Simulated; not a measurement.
# Scatterers in a linear Be chain, part 2 of 5

Which defect blocks the current most, and in which spin?

DFT LDA, plane waves, PAW; relaxation of a chain's period (the session's first sound run).

So far. Step 2 (The relaxed wire): The cell's length comes to 2.138 Å with no moment. That is +20 % against the start, more than a small adjustment.

## Step 3: The wire at its relaxed period

This step: DFT LDA, plane waves, PAW; channels and complex bands of a perfect chain.

At the relaxed period the Bloch states of the perfect chain are found at each energy: those that move forward count the open channels, and those that decay describe how a disturbance dies away inside the wire itself. An energy step of 0.035 eV is under the 0.039 eV that the program asks for its thermal average at 300 K.

Input file input.yaml:

```yaml
crystal:
  lattice:
    - [7.5, 0.0, 0.0]
    - [0.0, 7.5, 0.0]
    - [0.0, 0.0, 2.138256]
  atoms:
    - { symbol: Be, position: [0.5, 0.5, 0.0] }
kpoints:
  mp_grid: { grid: [1, 1, 38] }
scf:
  occupations: { method: fermi_dirac, width: 0.05 }
hamiltonian:
  xc: lda
output:
  transmission:
    e_range: [-2, 2]
    de: 0.035
    kmesh: [1, 1]
    reduced_basis: true
    leads: [[0, 0]]
```

Started as:

```console
> dft run input.yaml --threads 4 --pin off --max-ram 8192MiB --backend cpu --events-out ev --progress --plain --runs-dir out
```

Numbers of over 12 decimals in the logs are rounded to 6 here.

The program printed:

```text
[...]
Crystal: 1 atoms, lattice volume = 120.277 Å³
Basis set: ecut = 420 eV, 2351 PW (Γ)
Bands: 5, of which v1, the nominal top of the filled ones, is band 1 counted from 1 (0 counted from 0)
Symmetry: 16 space group operations
[...]
k-points: 20 of 38
[...]
SCF iter   1: F=—  HF=-85.529943 eV  |F-HF|=—  |Δ(HF+E_count)|=         —  Δρ=4.31e-3  dr2=3.48e-2  ethr=1.77e-3  ⟨swp⟩=5.0  Hψ=1089  notcnv=0
[...]
SCF iter   6: F=-85.522100 eV  HF=-85.522100 eV  |F-HF|=2.67e-9  |Δ(HF+E_count)|=   2.04e-7  Δρ=1.65e-6  dr2=5.20e-9  ethr=5.00e-9  ⟨swp⟩=3.5  Hψ=493  notcnv=0
SCF 1 converged in 6 iterations: F = -85.522100 eV  dr2 = 5.20e-9
[...]
transmission: 3 of 18 steps passed
transmission: 6 of 18 steps passed
[...]
transmission: 18 of 18 steps passed
Second SCF, for the conductance: iteration 1, dr2 1.347e-4 eV
Second SCF, for the conductance: iteration 2, dr2 1.007e-5 eV
Second SCF, for the conductance: iteration 3, dr2 1.296e-7 eV
Second SCF, for the conductance: iteration 4, dr2 8.246e-11 eV
transmission: 3 of 18 steps passed
transmission: 6 of 18 steps passed
[...]
transmission: 18 of 18 steps passed
SCF converged after 6 iterations
Free energy (F): -85.522100 eV
[...]
Internal energy: -85.518310 eV  (E = F + TS)
E sigma→0 (E₀):  -85.520205 eV
Entropy (-TS):   -0.003790 eV (-3.790 meV/atom)
Fermi energy:    -2.520902 eV
[...]
--- Band table (eV; the first three rows and the last of 20) ---
[...]
--- Transmission ---
  basis      : 497 plane waves across, 3 finite elements along
  points     : 1, standing for a mesh of 1 x 1
  filling    : by a second SCF (4 iterations) under fermi_dirac of width 0.025852 eV on a mesh of 1 x 1 x 49, whose Fermi level is -2.485714 eV
  energies   : 115 from -2.000000 to 1.990000 eV about the Fermi level, 0.035000 eV apart; the leads are filled to 0.000000 eV, and channels, transmission and decay are at -0.005000 eV
  crystal 0  : Be1, at the sites [0, 0], period 2.1383 Å: whole cells are its period
    offset         : up to 0.0000 Å between an atom of the period and one for which it stands
    filled         : 0.0 meV over the level at which it is neutral
    channels       : 0.000000e0 a spin
    conductance    : 1.9407e12 S/m² at 300 K; may be off by some 0.4 % by where its bands' edges are placed, 0.0 % from the distance to neutral
    slowest decay  : 0.1103 /Å at (0.0000, 0.0000)
```

Run time: 11 s. Hardware: 4 threads of Intel Xeon Platinum 8175M at 2.50GHz (Skylake/Cascade Lake), shared host; peak memory 0.43 GiB; 35 s of CPU time.

In the SCF lines HF is the Harris–Foulkes energy and dr2 the Hartree energy of the density residual, in eV; the loop may stop once dr2 is under the threshold and the program's other checks hold. Hψ counts applications of the Hamiltonian.

Numbers from this step:

```yaml
channels_at_the_energy_nearest_the_fermi_level_one_spin: 0
conductance_of_the_lead_as_this_run_defines_it: 0.01409 G₀
slowest_decay_in_the_lead_at_the_energy_nearest_the_fermi_level: 0.1103 Å⁻¹
band_gap: 0.2869 eV
```

Table of open channels of the lead, one spin by energy, zero at the Fermi level:

energy (eV), open channels of the lead, one spin and a bar:
```
   -2.000       1.00 ###############
   -1.895       1.00 ###############
   -1.790       1.00 ###############
   -1.685       1.00 ###############
   -1.615       1.00 ###############
   -1.510       1.00 ###############
   -1.405       1.00 ###############
   -1.300       1.00 ###############
   -1.195       1.00 ###############
   -1.090       1.00 ###############
   -0.985       1.00 ###############
   -0.915       1.00 ###############
   -0.810       1.00 ###############
   -0.705       1.00 ###############
   -0.600       1.00 ###############
   -0.495       1.00 ###############
   -0.390       1.00 ###############
   -0.285       1.00 ###############
   -0.215       1.00 ###############
   -0.110       0.00 
   -0.005       0.00 
    0.100       0.00 
    0.205       2.00 ##############################
    0.310       2.00 ##############################
    0.415       2.00 ##############################
    0.485       2.00 ##############################
    0.590       2.00 ##############################
    0.695       2.00 ##############################
    0.800       2.00 ##############################
    0.905       2.00 ##############################
    1.010       2.00 ##############################
    1.115       2.00 ##############################
    1.185       2.00 ##############################
    1.290       2.00 ##############################
    1.395       2.00 ##############################
    1.500       2.00 ##############################
    1.605       2.00 ##############################
    1.710       2.00 ##############################
    1.815       2.00 ##############################
    1.885       2.00 ##############################
```

The slowest values at each energy, most degenerate partners merged, listed up to 1.5 1/Å. Table of Im kz of the slowest decaying states by energy, zero at the Fermi level:

```
energy (eV)  decay 1 (Å⁻¹)  decay 2 (Å⁻¹)  decay 3 (Å⁻¹)  decay 4 (Å⁻¹)
     -2.000          0.762           1.15           1.26           1.43
     -1.790          0.724           1.12           1.23           1.41
     -1.615          0.691           1.10           1.22           1.39
     -1.405          0.649           1.07           1.19           1.37
     -1.195          0.604           1.04           1.17           1.35
     -0.985          0.555           1.02           1.15           1.33
     -0.810          0.510          0.991           1.12           1.31
     -0.600          0.452          0.961           1.10           1.29
     -0.390          0.383          0.930           1.07           1.27
     -0.215          0.316          0.904           1.05           1.25
     -0.005          0.110          0.207          0.871           1.03
      0.205          0.178          0.837          0.999           1.21
      0.415          0.221          0.801          0.971           1.19
      0.590          0.248          0.770          0.947           1.17
      0.800          0.273          0.731          0.918           1.14
      1.010          0.292          0.690          0.887           1.12
      1.185          0.305          0.654          0.861           1.10
      1.395          0.317          0.607          0.828           1.07
      1.605          0.326          0.556          0.794           1.04
      1.815          0.332          0.500          0.759           1.02
```

By hand: the program gives 1.9407 × 10^12 S/m² over the cell's cross-section of 56.25 Å² = 5.625 × 10^-19 m², so one cell conducts 1.092 × 10^-6 S. Divided by G0 = 2e²/h = 7.748 × 10^-5 S this is 0.0141 G0, a resistance of 916 kΩ.

At the computed energy nearest the Fermi level there are 0 channels a spin, and the thermal average gives 0.0141 G₀; the gap is 0.29 eV.

## Step 4: Relaxing the junction, 17 atoms, defect N placed at the side, top site

This step: DFT LDA, plane waves, PAW; relaxation of a junction in a chain, ends held.

System of this step: linear Be chain, N placed at the side, top site. The cell holds 17 atoms: 16 Be and 1 N. Cell: a = 7.500 Å, b = 7.500 Å, c = 34.212 Å, α = 90.0°, β = 90.0°, γ = 90.0°. Regions: held atoms, 7 atoms (7 Be); free atoms, 10 atoms (9 Be and 1 N). Vacuum lies along a and b. The structure's axis is c.

10 atoms at the defect are free to relax, while 7 stay where the perfect chain has them, so that the ends still repeat as a lead.

Input file input.yaml:

```yaml
crystal:
  lattice:
    - [7.5, 0.0, 0.0]
    - [0.0, 7.5, 0.0]
    - [0.0, 0.0, 34.212096]
  atoms:
    - { symbol: Be, position: [0.5, 0.5, 0.0] }
    - { symbol: Be, position: [0.5, 0.5, 0.0625] }
    - { symbol: Be, position: [0.5, 0.5, 0.125] }
    - { symbol: Be, position: [0.5, 0.5, 0.1875] }
    - { symbol: Be, position: [0.5, 0.5, 0.25] }
    - { symbol: Be, position: [0.5, 0.5, 0.3125] }
    - { symbol: Be, position: [0.5, 0.5, 0.375] }
    - { symbol: Be, position: [0.5, 0.5, 0.4375] }
    - { symbol: Be, position: [0.5, 0.5, 0.5] }
    - { symbol: Be, position: [0.5, 0.5, 0.5625] }
    - { symbol: Be, position: [0.5, 0.5, 0.625] }
    - { symbol: Be, position: [0.5, 0.5, 0.6875] }
    - { symbol: Be, position: [0.5, 0.5, 0.75] }
    - { symbol: Be, position: [0.5, 0.5, 0.8125] }
    - { symbol: Be, position: [0.5, 0.5, 0.875] }
    - { symbol: Be, position: [0.5, 0.5, 0.9375] }
    - { symbol: "N", position: [0.5, 0.715986667, 0.5], spin: 0.3 }
magnetization:
  spin_polarized: true
kpoints:
  mp_grid: { grid: [1, 1, 2] }
scf:
  occupations: { method: fermi_dirac, width: 0.05 }
hamiltonian:
  xc: lda
relax:
  constraints: [{ sites: [0, 1, 2, 3, 13, 14, 15] }]
  f_tol: 0.03
  max_steps: 40
```

The program printed:

```text
[...]
Crystal: 17 atoms, lattice volume = 1924.430 Å³
Basis set: ecut = 420 eV, 37643 PW (Γ)
Bands: 36, of which v1, the nominal top of the filled ones, is band 19 counted from 1 (18 counted from 0)
Symmetry: 4 space group operations
[...]
k-points: 2
[...]
Starting moments: Σ|m| = 0.3 μB on 1 of 17 sites
[...]
SCF iter   1: F=—  HF=-1748.924004 eV  |F-HF|=—  |Δ(HF+E_count)|=         —  Δρ=1.62e-2 (↑1.43e-2 ↓1.62e-2)  dr2=4.23e1  dr2_m=2.71e-2  M=0.015 μB ∫|m|=0.134 μB  β_m=0.30  ethr=3.10e-3  ⟨swp⟩=19.0  Hψ=1477  notcnv=0
[...]
SCF iter  25: F=-1740.197672 eV  HF=-1740.197672 eV  |F-HF|=6.99e-8  |Δ(HF+E_count)|=   9.88e-8  Δρ=5.78e-7 (↑5.43e-7 ↓5.78e-7)  dr2=8.57e-8  dr2_m=2.39e-9  M=0.980 μB ∫|m|=1.151 μB  ethr=1.17e-9  ⟨swp⟩=1.0  Hψ=337  notcnv=0
SCF 1 converged in 25 iterations: F = -1740.197672 eV  dr2 = 8.57e-8
[...]
relax step   1: F+E_penalty+E_count = -1740.19767184 eV  Δ(F+E_penalty+E_count) = +0.000e0 eV  max|allowed force component| = 4.524e0 eV/Å  Δτ_max = 0.0000 Å  (25 SCF iters, dr2 threshold 2.25e-5 eV, accepted)
[...]
Starting moments: Σ|m| = 0.3 μB on 1 of 17 sites; this step starts from the density that it was given
[...]
SCF iter   1: F=—  HF=-1741.185116 eV  |F-HF|=—  |Δ(HF+E_count)|=         —  Δρ=3.17e-3 (↑3.17e-3 ↓2.45e-3)  dr2=3.82e-1  dr2_m=3.75e-2  M=0.959 μB ∫|m|=1.091 μB  β_m=0.30  ethr=1.02e-3  ⟨swp⟩=1.0  Hψ=718  notcnv=0  defer=5
[...]
spin=Collinear: Resta preconditioning applied to the charge; magnetization (m = ρ↑ − ρ↓) channel mixes plain (no charge-response kernel on spin).
SCF iter   2: F=—  HF=-1741.160433 eV  |F-HF|=—  |Δ(HF+E_count)|=   2.47e-2  Δρ=2.46e-3 (↑2.46e-3 ↓1.29e-3)  dr2=2.65e-1  dr2_m=1.95e-2  M=0.924 μB ∫|m|=1.092 μB  β_m=0.32  ethr=1.02e-3  ⟨swp⟩=2.0  Hψ=206  notcnv=0  defer=5
[...]
SCF iter  10: F=-1741.141335 eV  HF=-1741.141335 eV  |F-HF|=1.04e-7  |Δ(HF+E_count)|=   4.59e-7  Δρ=3.21e-6 (↑3.21e-6 ↓2.33e-6)  dr2=1.26e-7  dr2_m=1.24e-7  M=0.977 μB ∫|m|=1.128 μB  ethr=1.67e-8  ⟨swp⟩=1.5  Hψ=335  notcnv=0
SCF 2 converged in 10 iterations: F = -1741.141335 eV  dr2 = 1.26e-7
[...]
relax step   2: F+E_penalty+E_count = -1741.14133465 eV  Δ(F+E_penalty+E_count) = -9.437e-1 eV  max|allowed force component| = 2.945e0 eV/Å  Δτ_max = 0.1946 Å  (10 SCF iters, dr2 threshold 1.00e-4 eV, accepted)
[...]
SCF iter   9: F=-1741.947803 eV  HF=-1741.947803 eV  |F-HF|=6.19e-9  |Δ(HF+E_count)|=   3.89e-6  Δρ=4.57e-6 (↑3.07e-6 ↓4.57e-6)  dr2=2.08e-7  dr2_m=2.48e-7  M=0.965 μB ∫|m|=1.121 μB  ethr=1.05e-8  ⟨swp⟩=1.0  Hψ=380  notcnv=0
SCF 3 converged in 9 iterations: F = -1741.947803 eV  dr2 = 2.08e-7
[...]
relax step   3: F+E_penalty+E_count = -1741.94780266 eV  Δ(F+E_penalty+E_count) = -8.065e-1 eV  max|allowed force component| = 2.357e0 eV/Å  Δτ_max = 0.1965 Å  (9 SCF iters, dr2 threshold 1.00e-4 eV, accepted)
[... from here on, the SCF cycles and remarks between the steps are left out ...]
relax step   4: F+E_penalty+E_count = -1743.11869008 eV  Δ(F+E_penalty+E_count) = -1.171e0 eV  max|allowed force component| = 3.303e0 eV/Å  Δτ_max = 0.1947 Å  (9 SCF iters, dr2 threshold 1.00e-4 eV, accepted)
relax step   5: F+E_penalty+E_count = -1744.46059126 eV  Δ(F+E_penalty+E_count) = -1.342e0 eV  max|allowed force component| = 1.885e0 eV/Å  Δτ_max = 0.1948 Å  (11 SCF iters, dr2 threshold 1.00e-4 eV, accepted)
relax step   6: F+E_penalty+E_count = -1745.41651115 eV  Δ(F+E_penalty+E_count) = -9.559e-1 eV  max|allowed force component| = 1.364e0 eV/Å  Δτ_max = 0.1950 Å  (9 SCF iters, dr2 threshold 1.00e-4 eV, accepted)
relax step   7: F+E_penalty+E_count = -1745.81404957 eV  Δ(F+E_penalty+E_count) = -3.975e-1 eV  max|allowed force component| = 6.013e-1 eV/Å  Δτ_max = 0.1949 Å  (7 SCF iters, dr2 threshold 1.00e-4 eV, accepted)
relax step   8: F+E_penalty+E_count = -1745.95745079 eV  Δ(F+E_penalty+E_count) = -1.434e-1 eV  max|allowed force component| = 5.638e-1 eV/Å  Δτ_max = 0.1946 Å  (7 SCF iters, dr2 threshold 7.03e-5 eV, accepted)
relax step   9: F+E_penalty+E_count = -1746.02948842 eV  Δ(F+E_penalty+E_count) = -7.204e-2 eV  max|allowed force component| = 3.086e-1 eV/Å  Δτ_max = 0.2000 Å  (7 SCF iters, dr2 threshold 6.18e-5 eV, accepted)
relax step  10: F+E_penalty+E_count = -1746.05847013 eV  Δ(F+E_penalty+E_count) = -2.898e-2 eV  max|allowed force component| = 3.857e-2 eV/Å  Δτ_max = 0.1946 Å  (7 SCF iters, dr2 threshold 2.85e-5 eV, accepted)
relax step  11: F+E_penalty+E_count = -1746.06952467 eV  Δ(F+E_penalty+E_count) = -1.105e-2 eV  max|allowed force component| = 3.580e-2 eV/Å  Δτ_max = 0.1951 Å  (10 SCF iters, accepted)
relax step  12: F+E_penalty+E_count = -1746.07691913 eV  Δ(F+E_penalty+E_count) = -7.394e-3 eV  max|allowed force component| = 6.212e-2 eV/Å  Δτ_max = 0.1954 Å  (9 SCF iters, accepted)
relax step  13: F+E_penalty+E_count = -1746.07895647 eV  Δ(F+E_penalty+E_count) = -2.037e-3 eV  max|allowed force component| = 2.520e-2 eV/Å  Δτ_max = 0.0962 Å  (8 SCF iters, dr2 threshold 3.32e-6 eV, accepted)
[...]
SCF iter   3: F=-1746.078956 eV  HF=-1746.078956 eV  |F-HF|=2.68e-9  |Δ(HF+E_count)|=   7.78e-9  Δρ=1.66e-7 (↑1.34e-7 ↓1.66e-7)  dr2=2.53e-9  dr2_m=1.18e-10  M=0.992 μB ∫|m|=1.061 μB  ethr=5.13e-11  ⟨swp⟩=2.0  Hψ=406  notcnv=0
SCF 14 converged in 3 iterations: F = -1746.078956 eV  dr2 = 2.53e-9
relax step  14: F+E_penalty+E_count = -1746.07895649 eV  Δ(F+E_penalty+E_count) = -2.324e-8 eV  max|allowed force component| = 2.486e-2 eV/Å  Δτ_max = 0.0000 Å  (3 SCF iters, accepted)
SCF converged after 3 iterations
Magnetization: 0.9917 μB (18.9959 up, 18.0041 down)
Absolute magnetization: 1.0620 μB (∫|ρ↑−ρ↓|, with the PAW one-centre terms)
[...]
Per-site moments (μB) at R_I (Å): [(-0.000183015, 0.882031), (-0.000170607, 0.8820306), (-0.000106379, 0.8820306), (0.00010857, 0.8820306), (0.000859335, 0.955942), (0.00274104, 0.950725), (0.011720, 0.930723), (0.000319856, 0.629387), (0.083885, 0.620469), (0.000319856, 0.629387), (0.011720, 0.930723), (0.00274104, 0.950725), (0.000859335, 0.955942), (0.00010857, 0.882031), (-0.000106379, 0.882031), (-0.000170607, 0.882031), (0.017181, 0.620469)]
Free energy (F): -1746.078956 eV
[...]
Internal energy: -1746.058082 eV  (E = F + TS)
E sigma→0 (E₀):  -1746.068519 eV
Entropy (-TS):   -0.020874 eV (-1.228 meV/atom)
Fermi energy:    -2.623228 eV
[...]
--- Forces (eV/Å), atoms counted from 1 ---
  atom   1  Be     0.00000000    -0.00024995     0.00000000
  atom   2  Be     0.00000000     0.00041820     0.00248949
  atom   3  Be     0.00000000    -0.00128502     0.00200847
  atom   4  Be     0.00000000     0.00390029     0.82693878
  atom   5  Be     0.00000000    -0.00409186     0.00026903
  atom   6  Be     0.00000000     0.00458057     0.00040008
  atom   7  Be    -0.00000000    -0.00674438    -0.00038069
  atom   8  Be     0.00000000    -0.00214299    -0.01248623
  atom   9  Be     0.00000000    -0.01388264     0.00000000
  atom  10  Be     0.00000000    -0.00214299     0.01248623
  atom  11  Be    -0.00000000    -0.00674438     0.00038069
  atom  12  Be     0.00000000     0.00458057    -0.00040008
  atom  13  Be     0.00000000    -0.00409186    -0.00026903
  atom  14  Be     0.00000000     0.00390029    -0.82693878
  atom  15  Be     0.00000000    -0.00128502    -0.00200847
  atom  16  Be     0.00000000     0.00041820    -0.00248949
  atom  17  N      0.00000000     0.02485526     0.00000000
  max |Σ_I F_I| component: 7.73e-6 eV/Å
--- Relaxed structure (14 steps of the walk, 14 accepted, 0 SCFs on fresh bases) ---
  F+E_penalty+E_count = -1746.07895649 eV   max|allowed force component| = 2.486e-2 eV/Å
  atoms:
    - { symbol: Be, position: [0.5, 0.5, 0.0] }
    - { symbol: Be, position: [0.5, 0.5, 0.0625] }
    - { symbol: Be, position: [0.5, 0.5, 0.125] }
    - { symbol: Be, position: [0.5, 0.5, 0.1875] }
    - { symbol: Be, position: [0.5, 0.500520, 0.255337] }
    - { symbol: Be, position: [0.5, 0.500511, 0.323074] }
    - { symbol: Be, position: [0.5, 0.500299, 0.390442] }
    - { symbol: Be, position: [0.5, 0.492250, 0.456369] }
    - { symbol: Be, position: [0.5, 0.249571, 0.5] }
    - { symbol: Be, position: [0.5, 0.492250, 0.543631] }
    - { symbol: Be, position: [0.5, 0.500299, 0.609558] }
    - { symbol: Be, position: [0.5, 0.500511, 0.676926] }
    - { symbol: Be, position: [0.5, 0.500520, 0.744663] }
    - { symbol: Be, position: [0.5, 0.5, 0.8125] }
    - { symbol: Be, position: [0.5, 0.5, 0.875] }
    - { symbol: Be, position: [0.5, 0.5, 0.9375] }
    - { symbol: N, position: [0.5, 0.450127, 0.5] }
```

The job ended after 80 s (4 threads; peak memory 2.1 GiB).

Step by step:

```
step  energy less that of the first step (eV)  largest force component (eV/Å)
   1                                   0.0000                          4.5238
   2                                  -0.9437                          2.9454
   3                                  -1.7501                          2.3573
   4                                  -2.9210                          3.3026
   5                                  -4.2629                          1.8846
   6                                  -5.2188                          1.3636
   7                                  -5.6164                          0.6013
   8                                  -5.7598                          0.5638
   9                                  -5.8318                          0.3086
  10                                  -5.8608                          0.0386
  11                                  -5.8719                          0.0358
  12                                  -5.8792                          0.0621
  13                                  -5.8813                          0.0252
  14                                  -5.8813                          0.0249
```

Forces are held to the 4 operations that the run works with; a distortion that breaks them can't arise in this run.

The atoms that moved most (Å):

```
atom     dx      dy      dz  length
 N17  0.000  -1.994   0.000   1.994
 Be9  0.000  -1.878   0.000   1.878
Be10  0.000  -0.058  -0.646   0.648
 Be8  0.000  -0.058   0.646   0.648
 Be7  0.000   0.002   0.528   0.528
Be11  0.000   0.002  -0.528   0.528
 Be6  0.000   0.004   0.362   0.362
Be12  0.000   0.004  -0.362   0.362
```

The relaxed structure:

```
Be N
1.0
     7.50000    0.00000    0.00000
     0.00000    7.50000    0.00000
     0.00000    0.00000   34.21210
Be N
16 1
Direct
  0.50000 0.50000 0.00000
  0.50000 0.50000 0.06250
  0.50000 0.50000 0.12500
  0.50000 0.50000 0.18750
  0.50000 0.50052 0.25534
  0.50000 0.50051 0.32307
  0.50000 0.50030 0.39044
  0.50000 0.49225 0.45637
  0.50000 0.24957 0.50000
  0.50000 0.49225 0.54363
  0.50000 0.50030 0.60956
  0.50000 0.50051 0.67693
  0.50000 0.50052 0.74466
  0.50000 0.50000 0.81250
  0.50000 0.50000 0.87500
  0.50000 0.50000 0.93750
  0.50000 0.45013 0.50000
```

This step gave:

* energy at zero smearing: -1746.0685 eV
* total moment: 0.9917 μB
* absolute moment: 1.062 μB

The largest force component on a free atom ends at 0.025 eV/Å, under the limit of 0.03. N ends nearest to Be at 1.50 Å, Be at 1.53 Å and Be at 1.53 Å. 5 atoms of the wire itself, hydrogen apart, moved by over 0.45 Å, up to 1.88 Å.

(Part 2 of 5 ends here.)

[Logs are printed without paths, hosts, clocks, repeated set-up lines and the standing remarks that a program may print on its own settings, such as how far it seeks lower states.]

[Hosts, paths, dates, database ids (printed as entryN), source tags and the programs' standing remarks are cut or masked in the printed files.]
